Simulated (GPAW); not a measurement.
# 3d dopants in GaN: moments across the series

One cation of GaN is replaced by one 3d element after another. What moment does each carry?

Calculated with GPAW 26.7.0; PBE; plane waves with GPAW's PAW setups, scalar-relativistic.

### Step 1. The starting structure

Symmetry: P3m1, No. 156, trigonal system. The conventional cell has a = 6.378 Å, b = 6.378 Å, c = 10.370 Å, α = 90.00°, β = 90.00°, γ = 120.00°. Nearest to V lie 4 N at 1.95 Å. Nearest to N lie 1 V at 1.95 Å and 3 Ga at 1.95 Å. Nearest to Ga lie 4 N at 1.95 Å. Nearest to N lie 4 Ga at 1.95 Å. N has 4 Ga at 1.95 Å nearest. Model cell: substitutional dopants on the host's lattice, its constants typed without a cited source, atoms not relaxed. Farther neighbours and most contacts between anions are not listed.

This is the first member shown.

### Step 2. The first member

This run shows input and output; the others differ as the table says.

order1.py reads:

```python
import json
import numpy as np
from ase import Atoms
from ase.parallel import paropen, parprint
from gpaw import GPAW

atoms = Atoms(['V', 'N', 'Ga', 'N', 'Ga', 'N', 'Ga', 'N', 'Ga', 'N', 'Ga', 'N', 'Ga', 'N', 'Ga', 'N', 'Ga', 'N', 'Ga', 'N', 'Ga', 'N', 'Ga', 'N', 'Ga', 'N', 'Ga', 'N', 'Ga', 'N', 'Ga', 'N'],
    cell=[[6.378, 0.0, 0.0],
         [-3.189, 5.52351, 0.0],
         [0.0, 0.0, 10.37]],
    scaled_positions=[[0.0, 0.0, 0.0],
         [0.166667, 0.333333, 0.0615],
         [0.166667, 0.333333, 0.25],
         [0.0, 0.0, 0.3115],
         [0.0, 0.0, 0.5],
         [0.166667, 0.333333, 0.5615],
         [0.166667, 0.333333, 0.75],
         [0.0, 0.0, 0.8115],
         [0.0, 0.5, 0.0],
         [0.166667, 0.833333, 0.0615],
         [0.166667, 0.833333, 0.25],
         [0.0, 0.5, 0.3115],
         [0.0, 0.5, 0.5],
         [0.166667, 0.833333, 0.5615],
         [0.166667, 0.833333, 0.75],
         [0.0, 0.5, 0.8115],
         [0.5, 0.0, 0.0],
         [0.666667, 0.333333, 0.0615],
         [0.666667, 0.333333, 0.25],
         [0.5, 0.0, 0.3115],
         [0.5, 0.0, 0.5],
         [0.666667, 0.333333, 0.5615],
         [0.666667, 0.333333, 0.75],
         [0.5, 0.0, 0.8115],
         [0.5, 0.5, 0.0],
         [0.666667, 0.833333, 0.0615],
         [0.666667, 0.833333, 0.25],
         [0.5, 0.5, 0.3115],
         [0.5, 0.5, 0.5],
         [0.666667, 0.833333, 0.5615],
         [0.666667, 0.833333, 0.75],
         [0.5, 0.5, 0.8115]],
    pbc=True,
    magmoms=[2.0, 0.0, 0.0, 0.0, 0.0, 0.0, 0.0, 0.0, 0.0, 0.0, 0.0, 0.0, 0.0, 0.0, 0.0, 0.0, 0.0, 0.0, 0.0, 0.0, 0.0, 0.0, 0.0, 0.0, 0.0, 0.0, 0.0, 0.0, 0.0, 0.0, 0.0, 0.0])
atoms.calc = GPAW(mode={'name': 'pw', 'ecut': 600},
    xc='PBE',
    kpts={'size': (5, 5, 3), 'gamma': True},
    occupations={'name': 'fermi-dirac', 'width': 0.05},
    convergence={'density': 1e-05, 'energy': 1e-05},
    maxiter=200,
    mixer={'name': 'pulay', 'beta': 0.05, 'nmaxold': 6, 'weight': 50},
    symmetry={'tolerance': 1e-4},
    txt='order1.txt')
e = atoms.get_potential_energy(force_consistent=True)
res = {'free_energy': e, 'energy_sigma0': atoms.get_potential_energy(), 'fermi_energy': atoms.calc.get_fermi_level()}
res['moments'] = atoms.get_magnetic_moments().tolist()
res['total'] = atoms.get_magnetic_moment()
parprint('site moments (muB):', np.round(res['moments'], 3))
parprint(f"total moment: {res['total']:.3f} muB")
parprint(f'free energy: {e:.6f} eV')
atoms.calc.write('order1.gpw')
with paropen('results.json', 'w') as f:
    json.dump(res, f)
```

On the command line:

```
> OMP_NUM_THREADS=1 mpirun -n 4 gpaw python order1.py > order1.log
```

Log:

```text
site moments (muB): [ 1.67e+00 -1.00e-02  7.00e-03  0.00e+00  0.00e+00  1.00e-03  6.00e-03
 -6.00e-03  1.60e-02 -1.00e-02  7.00e-03  1.00e-03  1.00e-03  1.00e-03
  6.00e-03  1.00e-03  1.60e-02  1.00e-03  0.00e+00  1.00e-03  1.00e-03
  0.00e+00  1.00e-03  1.00e-03  1.60e-02 -1.00e-02  7.00e-03  1.00e-03
  1.00e-03  1.00e-03  6.00e-03  1.00e-03]
total moment: 1.973 muB
free energy: -196.044861 eV

--- order1.txt ---
Input parameters:
  mode=PW(ecut=600),
  convergence={'density': 1e-05, 'energy': 1e-05},
  kpts=MonkhorstPack(size=(5, 5, 3), gamma=True),
  maxiter=200,
  mixer=Pulay(name='pulay', nmaxold=6, beta=0.05, weight=50, sigma=0.015, g_ss=None),
  occupations=Occupations(name='fermi-dirac', width=0.05),
  symmetry=Symmetry(tolerance=0.0001),
  xc=XC(name='PBE')

Diagonalizing LCAO Hamiltonian
Converting LCAO to pw mode

          Ga      Ga
         N       N
           NGa     NGa
          N       N
            N       N
         Ga      Ga
           Ga      Ga
         NGa     NGa
            Ga      Ga
          NN      NN

         Ga N    Ga N
           V       Ga

Atoms  # Å, Bohr magnetons
|    | symbol |         x |        y |        z |    initial magnetic moments |
|----|--------|-----------|----------|----------|-----------------------------|
|  0 |      V |  0.000000 | 0.000000 | 0.000000 | ( 0.0000,  0.0000,  2.0000) |
|  1 |      N |  0.000003 | 1.841168 | 0.637755 | ( 0.0000,  0.0000,  0.0000) |
|  2 |     Ga |  0.000003 | 1.841168 | 2.592500 | ( 0.0000,  0.0000,  0.0000) |
|  3 |      N |  0.000000 | 0.000000 | 3.230255 | ( 0.0000,  0.0000,  0.0000) |
[...]
Zero:              0.936356
  External:          0.000000
  Xc:             -263.605714
  Entropy:          -0.006043
  Spinorbit:         0.000000
  ----------------------------
  Free energy:    -196.044861
  Extrapolated:   -196.041840

dipole moment: (-79.869022, -100.452008, -115.143521)  # |e|*Ang

Total magnetic moment: (0.000000, 0.000000, 1.973082)

Local magnetic moments
|        x |        y |         z |
|----------|----------|-----------|
| 0.000000 | 0.000000 |  1.669583 |  # V    0
| 0.000000 | 0.000000 | -0.009818 |  # N    1
| 0.000000 | 0.000000 |  0.007036 |  # Ga   2
| 0.000000 | 0.000000 |  0.000278 |  # N    3
| 0.000000 | 0.000000 |  0.000134 |  # Ga   4
[...]
| 0.000000 | 0.000000 |  0.000850 |  # Ga  28
| 0.000000 | 0.000000 |  0.001092 |  # N   29
| 0.000000 | 0.000000 |  0.006341 |  # Ga  30
| 0.000000 | 0.000000 |  0.001374 |  # N   31

Fermi level: 8.881
Eigenvalues  # (at kpt = [0.000, 0.000, 0.000])
| band index |      eig [eV] | occ [0-1] |      eig [eV] | occ [0-1] |
|------------|---------------|-----------|---------------|-----------|
|          0 |       -56.416 |     1.000 |       -54.703 |     1.000 |
|        ... |               |           |               |           |
|         62 |         5.712 |     1.000 |         5.734 |     1.000 |
|         63 |         5.926 |     1.000 |         5.944 |     1.000 |
|         64 |         5.926 |     1.000 |         5.944 |     1.000 |
|         65 |         6.212 |     1.000 |         6.248 |     1.000 |
[...]
|         75 |        10.842 |     0.000 |        10.862 |     0.000 |
|         76 |        10.880 |     0.000 |        10.919 |     0.000 |
|         77 |        10.929 |     0.000 |        10.946 |     0.000 |
|        ... |               |           |               |           |
|         87 |        12.380 |     0.000 |        12.492 |     0.000 |

No gap
No difference between direct/indirect transitions

[key lines of the parts left out:]
Converged in 32 steps
```

Elapsed: 7.4 min, on 4 MPI ranks of Arm Neoverse V2, shared host; peak memory 2.3 GiB; 30 min of CPU time.

After 32 cycles the largest moment stands at 1.67 μB.

### Step 3. The series

All use a 5×5×3 mesh. Each dopant starts with a moment; a run without spin polarisation gives the energy that the moment gains.

```
dopant  moment in its sphere (μB)  net moment (μB a cell)  largest moment elsewhere (μB)  gain by spin polarisation (meV)
     V                      +1.67                    1.97                          +0.02                              725
    Cr                      +2.56                    2.98                          +0.02                              855
    Mn                      +3.42                    4.00                          +0.02                              995
    Fe                      +3.67                    5.00                          +0.08                             1161
    Co                      +2.45                    3.49                          +0.07                              537
    Ni                      +1.70                    2.97                          +0.10                              470
    Cu                      +0.64                    1.75                          +0.09                               64
```

### Step 4. Outcome

```json
{
  "largest net moment": "5.00 μB (Fe)",
  "within 0.02 of a whole number of μB": "Mn 4.00, Fe 5.00",
  "no settled moment": "none"
}
```

The net moment is largest for Fe, 5.00 μB; every dopant keeps a moment. Mn and Fe give a whole number of μB, as a fixed count of unpaired electrons does. Each dopant had one start, so another spin state can lie lower; in so small a cell the dopant levels widen into bands, and with the smearing this can quench a moment. The atoms were not relaxed, which can shift moments and couplings. Trends hold for the rows shown; the series may have further members. Spin–orbit coupling is left out.

[Logs and program files are shortened in this print: banners, set-up blocks, solver, clock and traceback lines can be left out without a mark of their own.]

[Logs are printed without paths, hosts, clocks, repeated set-up lines and the standing remarks that a program may print on its own settings, such as how far it seeks lower states.]

[Hosts, paths, dates, database ids (printed as entryN), source tags and the programs' standing remarks are cut or masked in the printed files.]

[Where a cell is said to come from a database of computed structures, the database is the Materials Project.]
